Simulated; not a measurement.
# Simulated STM of H-type MoTe2, 2 layers, 3R stacking

Wanted: filled- and empty-state images of H-type MoTe2, 2 layers, 3R stacking.

Main program and level: unnamed code; plane-wave DFT, r2SCAN-D4, built-in PAW, in the first sound run; inputs show where later runs differ.

**1. The structure**

The cell holds 6 atoms: 4 Te and 2 Mo. Its edges and angles: a = 3.550 Å, b = 3.550 Å, c = 52.648 Å, α = 90.0°, β = 90.0°, γ = 120.0°. Vacuum lies along c.

**2. Relaxing the slab**

The starting cell is a guess, so the in-plane lattice and the atoms are relaxed first, with the slab cut off from its images along the normal.

input.yaml

```yaml
crystal:
  lattice:
    - [3.55, 0.0, 0.0]
    - [-1.775, 3.0743901834, 0.0]
    - [0.0, 0.0, 52.6482052597]
  atoms:
    - { symbol: Te, position: [0.3333333333, 0.6666666667, 0.3969745958] }
    - { symbol: Mo, position: [0.0, 0.0, 0.432817248] }
    - { symbol: Te, position: [0.3333333333, 0.6666666667, 0.4686599003] }
    - { symbol: Te, position: [0.6666666667, 0.3333333333, 0.5313400997] }
    - { symbol: Mo, position: [0.3333333333, 0.6666666667, 0.567182752] }
    - { symbol: Te, position: [0.6666666667, 0.3333333333, 0.6030254042] }
  periodic: [true, true, false]
kpoints:
  mp_grid: { grid: [9, 9, 1] }
hamiltonian:
  xc: r2scan
  dispersion: d4
scf:
  occupations: { method: fermi_dirac, width: 0.05 }
  convergence: { dr2_threshold: 1.0e-09 }
relax:
  f_tol: 0.015
  max_steps: 90
  cell: {}
output:
  write_potential: true
  write_density: true
  volumetric_format: npy
```

Started as:

```
dft run input.yaml --threads 4 --pin off --max-ram 6144MiB --backend cpu --events-out ev --progress --plain --runs-dir out
```

Numbers of over 12 decimals in the logs are rounded to 6 here.

Output:

```text
Warning: relax.cell: scf.convergence.dr2_threshold = 1e-9 eV is looser than the 1.38042845272e-10 eV advised for a relaxation that steers and ends on the stress (1e-10 eV for each atom of the cell: 6, times the square of relax.cell.stress_2d_tol = 0.05 N/m over 20.8 Å (the atoms' height at the walk's start and 5 Å past either face), 2.398e-2 GPa, over a crystal's default 0.05). What an SCF threshold leaves in a stress goes as its square root, and in the free energy as the threshold itself, and one threshold admits the most on a small cell: [figures from the program's tests cut] Set scf.convergence.dr2_threshold to 1.38042845272e-10 eV or tighter. [rest of the remark cut]
Engine: dft, x86_64-unknown-linux-gnu
Pseudopotentials: kind: paw
Pseudopotential: Te, paw, valence charge 16, recommended cutoff 500 eV (meta_gga), Te.paw
Pseudopotential: Mo, paw, valence charge 14, recommended cutoff 500 eV (meta_gga), Mo.paw
Functional definition: r2SCAN
  parameter k0 = 0.174
  parameter k1 = 0.065
  parameter a1 = 4.9479
  exchange = r2scan_x(k0 = k0, k1 = k1, a1 = a1)
  correlation = r2scan_c
Crystal: 6 atoms, lattice volume = 574.607 Å³
Basis set: ecut = 500 eV, 14759 PW (Γ), exchange–correlation on 108×108×1536 points (64 copies of the dense FFT grid, shifted against one another)
Bands: 56, of which v1, the nominal top of the filled ones, is band 46 counted from 1 (45 counted from 0)
Symmetry: 6 space group operations
Space group: P3m1 (ITA 156), of the structure as read, at distance tolerance 8.3e-5 Å
k-points: 12 of 81 (time reversal used)
Non-local potential: Te, projectors of the file, l = 0: 2, l = 1: 2, l = 2: 2, l = 3: 2
Non-local potential: Mo, projectors of the file, l = 0: 3, l = 1: 2, l = 2: 2, l = 3: 1
PAW form: soft (Blöchl's): semilocal exchange-correlation on the pseudo side does not see the compensation charge
PAW frozen core: Te, regenerated for the run's functional (the file was generated under x = pbe(κ = 0.804, μ = 0.219515), c = pbe(β = 0.066725))
PAW frozen core: Mo, regenerated for the run's functional (the file was generated under x = pbe(κ = 0.804, μ = 0.219515), c = pbe(β = 0.066725))
PAW one-centre angular grid: Te, 590 points (default); XC on 160 Gauss nodes
PAW one-centre angular grid: Mo, 590 points (default); XC on 160 Gauss nodes
Initial density: superposition of atomic densities (neutral atoms: chi_scale 0, normalization atom), corrected by the library's trained network
Initial wavefunctions: pseudopotential atomic-orbital guess
Functional: x = r2scan, c = r2scan; τ floored in thin density (d = 2e-4 eV/Å³)
SCF iter   1: F=—  HF=-37916.831371 eV  |F-HF|=—  |Δ(HF+E_count)|=         —  Δρ=4.83e-3  dr2=3.66e-1  dr2_τ=4.45e-2  ethr=1.77e-3  ⟨swp⟩=19.0  Hψ=4538  notcnv=0
preconditioner: auto → Resta (q_TF=auto, 2.010 Å⁻¹)  ε∞=2.6  [insulator: Δε(μ)=0.961 eV  Ē_g=7.441 eV  σ=0.050 eV  W_gap=1.00  n_scr=32 (ndim 8)  ℏωp=9.3 eV  f_vac=0.718  D(μ)=0.00/eV (n_scr^D=0)  ε∞_Penn≈2.6  vacuum switching on, ρ_ref=4.0e-3 e/Å³]
SCF iter   2: F=—  HF=-37916.949699 eV  |F-HF|=—  |Δ(HF+E_count)|=   1.18e-1  Δρ=5.79e-3  dr2=8.76e-1  dr2_τ=4.38e-2  ethr=3.98e-4  ⟨swp⟩=4.3  Hψ=1523  notcnv=0  defer=24  recentre
SCF iter   3: F=—  HF=-37916.868860 eV  |F-HF|=—  |Δ(HF+E_count)|=   8.08e-2  Δρ=2.15e-3  dr2=2.66e-2  dr2_τ=4.53e-4  ethr=3.98e-4  ⟨swp⟩=3.8  Hψ=1121  notcnv=0  defer=24
SCF iter   4: F=—  HF=-37916.881133 eV  |F-HF|=—  |Δ(HF+E_count)|=   1.23e-2  Δρ=6.60e-4  dr2=3.77e-2  dr2_τ=3.55e-4  ethr=2.89e-5  ⟨swp⟩=4.1  Hψ=1680  notcnv=0  defer=24
SCF iter   5: F=—  HF=-37916.878517 eV  |F-HF|=—  |Δ(HF+E_count)|=   2.62e-3  Δρ=4.75e-4  dr2=3.67e-3  dr2_τ=1.29e-4  ethr=2.89e-5  ⟨swp⟩=2.5  Hψ=871  notcnv=0  defer=24
SCF iter   6: F=—  HF=-37916.878370 eV  |F-HF|=—  |Δ(HF+E_count)|=   1.47e-4  Δρ=7.83e-5  dr2=4.64e-5  dr2_τ=4.24e-6  ethr=3.98e-6  ⟨swp⟩=3.1  Hψ=1038  notcnv=0  defer=24
SCF iter   7: F=—  HF=-37916.878373 eV  |F-HF|=—  |Δ(HF+E_count)|=   2.24e-6  Δρ=5.79e-5  dr2=4.09e-5  dr2_τ=1.44e-6  ethr=5.04e-8  ⟨swp⟩=4.1  Hψ=1288  notcnv=0  defer=24
SCF iter   8: F=—  HF=-37916.878386 eV  |F-HF|=—  |Δ(HF+E_count)|=   1.37e-5  Δρ=3.35e-5  dr2=3.96e-5  dr2_τ=5.85e-7  ethr=4.45e-8  ⟨swp⟩=2.2  Hψ=846  notcnv=0  defer=24
SCF iter   9: F=—  HF=-37916.878381 eV  |F-HF|=—  |Δ(HF+E_count)|=   4.89e-6  Δρ=8.14e-6  dr2=4.96e-7  dr2_τ=1.23e-8  ethr=4.31e-8  ⟨swp⟩=2.6  Hψ=810  notcnv=0  defer=24
SCF iter  10: F=—  HF=-37916.878597 eV  |F-HF|=—  |Δ(HF+E_count)|=   2.16e-4  Δρ=2.87e-6  dr2=1.23e-7  dr2_τ=4.15e-9  ethr=5.39e-10  ⟨swp⟩=3.8  Hψ=1446  notcnv=0  defer=24
SCF iter  11: F=—  HF=-37916.878597 eV  |F-HF|=—  |Δ(HF+E_count)|=   2.11e-8  Δρ=2.98e-6  dr2=1.87e-7  dr2_τ=8.26e-9  ethr=1.34e-10  ⟨swp⟩=3.2  Hψ=1212  notcnv=0  defer=24
SCF iter  12: F=—  HF=-37916.878597 eV  |F-HF|=—  |Δ(HF+E_count)|=   1.44e-8  Δρ=8.40e-7  dr2=6.22e-9  dr2_τ=4.72e-10  ethr=1.34e-10  ⟨swp⟩=2.7  Hψ=891  notcnv=0  defer=24
SCF iter  13: F=—  HF=-37916.878597 eV  |F-HF|=—  |Δ(HF+E_count)|=   3.89e-9  Δρ=5.15e-7  dr2=4.41e-9  dr2_τ=2.12e-10  ethr=6.76e-12  ⟨swp⟩=3.5  Hψ=1106  notcnv=0  defer=24
SCF iter  14: F=—  HF=-37916.878597 eV  |F-HF|=—  |Δ(HF+E_count)|=  6.84e-10  Δρ=2.64e-7  dr2=1.82e-9  dr2_τ=1.13e-11  ethr=4.79e-12  ⟨swp⟩=2.9  Hψ=844  notcnv=0  defer=24
SCF iter  15: F=-37916.878597 eV  HF=-37916.878597 eV  |F-HF|=2.40e-10  |Δ(HF+E_count)|=  3.20e-10  Δρ=1.61e-7  dr2=1.51e-10  dr2_τ=1.26e-11  ethr=1.09e-12  ⟨swp⟩=11.5  Hψ=4238  notcnv=0
SCF 1 converged in 15 iterations: F = -37916.878597 eV  dr2 = 1.51e-10
  greatest PAW one-centre occupation: 0.997 electrons in one spin orbital (limit 2), on the Te atom at site 3 (counted from 0), in its partial waves of l = 2
relax step   1: F+E_penalty+E_count = -37916.87859735 eV  Δ(F+E_penalty+E_count) = +0.000e0 eV  max|allowed force component| = 1.332e0 eV/Å  Δτ_max = 0.0000 Å  P = -4.447 N/m  Ω = 574.607 Å³  fix = [c, alpha, beta]  reactions: c -0.000 N/m  (15 SCF iters, accepted)
Crystal: 6 atoms, lattice volume = 572.031 Å³
Basis set: ecut = 500 eV, 14699 PW (Γ), exchange–correlation on 108×108×1536 points (64 copies of the dense FFT grid, shifted against one another)
Initial density: handed on by an earlier stage of this run
Initial wavefunctions: those handed on with the density
iter 1 solved again at ethr=6.39e-4 eV; its pass at ethr=3.10e-3 eV (dr2=5.88e-1 eV) is discarded
SCF iter   1: F=—  HF=-37915.917984 eV  |F-HF|=—  |Δ(HF+E_count)|=         —  Δρ=7.42e-3  dr2=5.93e-1  dr2_τ=1.15e0  ethr=6.39e-4  ⟨swp⟩=2.6  Hψ=4307  notcnv=0
[...]
SCF iter  12: F=—  HF=-37917.131704 eV  |F-HF|=—  |Δ(HF+E_count)|=   7.21e-8  Δρ=2.09e-6  dr2=9.83e-8  dr2_τ=4.75e-9  ethr=1.81e-10  ⟨swp⟩=3.2  Hψ=1007  notcnv=0  defer=26
SCF iter  13: F=—  HF=-37917.131704 eV  |F-HF|=—  |Δ(HF+E_count)|=   8.58e-9  Δρ=7.87e-7  dr2=1.33e-8  dr2_τ=4.66e-10  ethr=1.07e-10  ⟨swp⟩=2.6  Hψ=852  notcnv=0  defer=26
SCF iter  14: F=—  HF=-37917.131704 eV  |F-HF|=—  |Δ(HF+E_count)|=   4.13e-9  Δρ=3.05e-7  dr2=1.51e-9  dr2_τ=9.12e-11  ethr=1.44e-11  ⟨swp⟩=3.1  Hψ=1050  notcnv=0  defer=26
SCF iter  15: F=-37917.131704 eV  HF=-37917.131704 eV  |F-HF|=0.00e0  |Δ(HF+E_count)|=   1.16e-9  Δρ=1.22e-7  dr2=2.28e-10  dr2_τ=3.44e-12  ethr=1.09e-12  ⟨swp⟩=11.8  Hψ=4424  notcnv=0
SCF 3 converged in 15 iterations: F = -37917.131704 eV  dr2 = 2.28e-10
relax step   3: F+E_penalty+E_count = -37917.13170412 eV  Δ(F+E_penalty+E_count) = -2.307e-1 eV  max|allowed force component| = 1.797e-1 eV/Å  Δτ_max = 0.1914 Å  P = -0.966 N/m  Ω = 575.181 Å³  energy of the carried Pulay correction = -3.029e-5 eV  fix = [c, alpha, beta]  reactions: c -0.000 N/m  (15 SCF iters, accepted)
[...]
relax step   4: F+E_penalty+E_count = -37917.13743394 eV  Δ(F+E_penalty+E_count) = -5.730e-3 eV  max|allowed force component| = 2.326e-2 eV/Å  Δτ_max = 0.0486 Å  P = -0.055 N/m  Ω = 574.163 Å³  energy of the carried Pulay correction = +2.345e-5 eV  fix = [c, alpha, beta]  reactions: c -0.000 N/m  (12 SCF iters, accepted)
[...]
relax step   5: F+E_penalty+E_count = -37917.13764309 eV  Δ(F+E_penalty+E_count) = -2.092e-4 eV  max|allowed force component| = 2.445e-2 eV/Å  Δτ_max = 0.0443 Å  P = +0.041 N/m  Ω = 573.547 Å³  energy of the carried Pulay correction = +5.594e-5 eV  fix = [c, alpha, beta]  reactions: c +0.000 N/m  (13 SCF iters, accepted)
[...]
relax step   6: F+E_penalty+E_count = -37917.13785803 eV  Δ(F+E_penalty+E_count) = -2.149e-4 eV  max|allowed force component| = 7.958e-3 eV/Å  Δτ_max = 0.0132 Å  P = -0.001 N/m  Ω = 573.957 Å³  energy of the carried Pulay correction = +3.431e-5 eV  fix = [c, alpha, beta]  reactions: c -0.000 N/m  (12 SCF iters, accepted)
Initial wavefunctions: pseudopotential atomic-orbital guess (no wavefunctions were taken with the density)
iter 1 solved again at ethr=4.08e-8 eV; its pass at ethr=3.10e-3 eV (dr2=3.75e-5 eV) is discarded
SCF iter   1: F=—  HF=-37917.137617 eV  |F-HF|=—  |Δ(HF+E_count)|=         —  Δρ=8.05e-7  dr2=9.55e-10  dr2_τ=2.27e-9  ethr=4.08e-8  ⟨swp⟩=7.2  Hψ=7677  notcnv=0
eigensolver tolerance schedule: the retry pair's looser diagonalisation over-reported the residual by 39297.37 of it (diagonalisation noise at 1.07 of the residual, at the tolerance the schedule requests for it); recorded, not acted on — ethr = c·dr2/N_el stays at c = 1.0e-1
preconditioner: auto → Resta (q_TF=auto, 2.011 Å⁻¹)  ε∞=2.5  [insulator: Δε(μ)=1.098 eV  Ē_g=7.672 eV  σ=0.050 eV  W_gap=1.00  n_scr=32 (ndim 8)  ℏωp=9.3 eV  f_vac=0.719  D(μ)=0.00/eV (n_scr^D=0)  ε∞_Penn≈2.5  vacuum switching on, ρ_ref=4.3e-3 e/Å³]
SCF iter   2: F=—  HF=-37917.137830 eV  |F-HF|=—  |Δ(HF+E_count)|=   2.14e-4  Δρ=5.03e-7  dr2=1.92e-9  dr2_τ=5.53e-10  ethr=1.04e-12  ⟨swp⟩=7.0  Hψ=2948  notcnv=0
SCF iter   3: F=-37917.137830 eV  HF=-37917.137830 eV  |F-HF|=1.75e-10  |Δ(HF+E_count)|=  1.60e-10  Δρ=3.44e-7  dr2=3.22e-10  dr2_τ=1.50e-10  ethr=1.04e-12  ⟨swp⟩=17.1  Hψ=5552  notcnv=0
SCF 7 converged in 3 iterations: F = -37917.137830 eV  dr2 = 3.22e-10
relax step   7: F+E_penalty+E_count = -37917.13783032 eV  Δ(F+E_penalty+E_count) = +2.771e-5 eV  max|allowed force component| = 7.961e-3 eV/Å  Δτ_max = 0.0000 Å  P = -0.001 N/m  Ω = 573.957 Å³  fix = [c, alpha, beta]  reactions: c -0.000 N/m  stress off target by 1.23e-3 N/m on what of the cell is left free  SCF on the basis re-selected at this cell (its energy is not comparable with the rows above)  (3 SCF iters)
basis re-selected at this cell: Δ(F+E_penalty+E_count) = +2.771e-5 eV, ΔP = +0.000 N/m vs the last step (what re-selecting the basis moved, of the pressure what is left beyond the Pulay correction that the steps carried, after the strain that the cell walked since its last selection, with what the two solves' SCF thresholds leave and, on support functions, any second-order correction that the steps lacked; it is no m [...]
WARN: The output density's exchange-correlation potential varies sharply where the density is thin. Do not read a vacuum level from v_tot or v_xc, or from such a field of the output density. On a cell that repeats whose density bears no net charge and no dipole along the vacuum's axis use v_es (v_loc + v_h of the components); under efield.dipole_correction with no amplitude use v_es + v_field, which holds any externa [...]
SCF converged after 3 iterations
Free energy (F): -37917.137830 eV
Harris-Foulkes:  -37917.137830 eV  (|F-HF|=1.75e-10)
Internal energy: -37917.137828 eV  (E = F + TS)
E sigma→0 (E₀):  -37917.137829 eV
Entropy (-TS):   -0.000002 eV (-0.000 meV/atom)
Fermi energy:    -4.457063 eV
--- Per-component energies (eV) ---
  E_band       = -2805.034604
  E_kinetic    = 1604.885325
  E_local      = -615889.978977  (includes V_loc(G=0)·N_el)
  E_nonlocal   = -953.579665
  E_hartree    = 307594.952778
  E_xc         = -818.213406
  E_vxc        = -959.686557  (∫ρ·V_xc dr)
  E_paw        = -25182.394883  (= ΣΔE_a)
  E_vpaw       = -1857.844732  (= ΣTr[D̂ρ^β])
  E_aug_tail   = -0.000151  (compensation charges beyond the density's cutoff)
  E_vtau       = 61.263760  (kinetic-family band-sum trace: ∫τ·v_τ [+ j·A + Jᵃ·Aᵃ] dr)
  E_ewald      = 295727.406817
  E_disp       = -0.912679  (pairwise vdW)
  E_core_change = 0.697015  (= ΣΔE_core)
  E_smearing   = -0.000002  (= −TS)
  E_closure    = -0.000000  (closes the sum)
  Σ components = -37917.137830   (vs F -37917.137830, Δ=0.00e0)
--- Forces (eV/Å), atoms counted from 1 ---
  atom   1  Te     0.00000000    -0.00000000    -0.00103521
  atom   2  Mo     0.00000000     0.00000000    -0.00796054
  atom   3  Te     0.00000000     0.00000000     0.00534008
  atom   4  Te     0.00000000    -0.00000000    -0.00258800
  atom   5  Mo     0.00000000     0.00000000     0.00400013
  atom   6  Te     0.00000000    -0.00000000     0.00224603
  max |Σ_I F_I| component: 2.48e-6 eV/Å
--- 2D stress c σ (N/m, compression-positive) ---
       -0.001228      -0.000000      -0.000000
        0.000000      -0.001228      -0.000000
       -0.000000      -0.000000      -0.000000
  P = ½ c Tr σ = -0.0012 N/m
--- Band table (eV; the first three rows and the last of 12) ---
  k-point 0: bands = [... 42 lower, -6.0206, -6.0206, -5.6178, -5.0208, -1.9049, -1.9049, -1.8179, -1.8179, ... 6 higher]
  k-point 1: bands = [... 42 lower, -6.0496, -5.7719, -5.6065, -5.1033, -2.4321, -2.3886, -2.3486, -2.2482, ... 6 higher]
  k-point 2: bands = [... 42 lower, -6.3148, -5.9589, -5.7943, -5.5945, -3.3675, -3.1207, -2.7466, -2.6886, ... 6 higher]
  k-point 11: bands = [... 42 lower, -6.9599, -6.8820, -5.0730, -5.0156, -3.9177, -3.8747, -3.0461, -3.0088, ... 6 higher]
  the weakly bound empty levels are not read free of the cell's end (no_gap_told)
--- Relaxed structure (6 steps of the walk, 6 accepted, 1 SCFs on fresh bases) ---
  F+E_penalty+E_count = -37917.13783032 eV   max|allowed force component| = 7.961e-3 eV/Å   (the final SCF, on the basis selected at the relaxed cell)
  cell:  # Å, volume = 573.9569 Å³
    - [3.547991, 0, 0]
    - [-1.773996, 3.072651, 0]
    - [0, 0, 52.6482052597]
  atoms:
    - { symbol: Te, position: [0.333333, 0.666667, 0.398027] }
    - { symbol: Mo, position: [-1.9753904924037077e-17, -2.4671622769088907e-17, 0.432058] }
    - { symbol: Te, position: [0.333333, 0.666667, 0.466058] }
    - { symbol: Te, position: [0.666667, 0.333333, 0.533928] }
    - { symbol: Mo, position: [0.333333, 0.666667, 0.567962] }
    - { symbol: Te, position: [0.666667, 0.333333, 0.601967] }
```

The job ended after 1.7 min (4 threads of Intel Xeon 6975P-C (Granite Rapids), shared host; peak memory 2.2 GiB; 6.3 min of CPU time).

The steps of the relaxation:

| step | energy less that of the first step (eV) | largest force component (eV/Å) | volume (Å³) |
| --- | --- | --- | --- |
| 1 | 0.0000 | 1.3324 | 574.61 |
| 2 | -0.0224 | 1.4890 | 572.03 |
| 3 | -0.2531 | 0.1797 | 575.18 |
| 4 | -0.2588 | 0.0233 | 574.16 |
| 5 | -0.2590 | 0.0244 | 573.55 |
| 6 | -0.2593 | 0.0080 | 573.96 |
| 7* | -0.2592 | 0.0080 | 573.96 |

Relaxation steps marked * repeat the geometry before them on a plane-wave basis chosen anew for their cell, so energy and pressure can jump there.

Forces are held to the 6 operations that the run works with; a distortion that breaks them can't arise in this run.

| cell as run | before | after | change |
| --- | --- | --- | --- |
| a (Å) | 3.550 | 3.548 | -0.1 % |
| b (Å) | 3.550 | 3.548 | -0.1 % |

The atoms that moved most (Å, along periodic axes as changes of fractional coordinates times the final cell, across vacuum about the mean position):

| atom | dx | dy | dz | length |
| --- | --- | --- | --- | --- |
| Te3 | 0.000 | 0.000 | -0.137 | 0.137 |
| Te4 | 0.000 | 0.000 | 0.136 | 0.136 |
| Te6 | 0.000 | 0.000 | -0.056 | 0.056 |
| Te1 | 0.000 | 0.000 | 0.055 | 0.055 |
| Mo5 | 0.000 | 0.000 | 0.041 | 0.041 |
| Mo2 | 0.000 | 0.000 | -0.040 | 0.040 |

The relaxed structure:

```xyz
6
Lattice="3.5480 0.0000 0.0000 -1.7740 3.0727 0.0000 0.0000 0.0000 52.6482" Properties=species:S:1:pos:R:3
Te    0.0000    2.0484   20.9554
Mo    0.0000    0.0000   22.7471
Te    0.0000    2.0484   24.5371
Te    1.7740    1.0242   28.1104
Mo    0.0000    2.0484   29.9022
Te    1.7740    1.0242   31.6925
```

The lattice constant a goes from 3.550 to 3.548 Å.

(Continued in part 2 of 3.)

[Logs are printed without paths, hosts, clocks, repeated set-up lines and the standing remarks that a program may print on its own settings, such as how far it seeks lower states.]

[Hosts, paths, dates, database ids (printed as entryN), source tags and the programs' standing remarks are cut or masked in the printed files.]
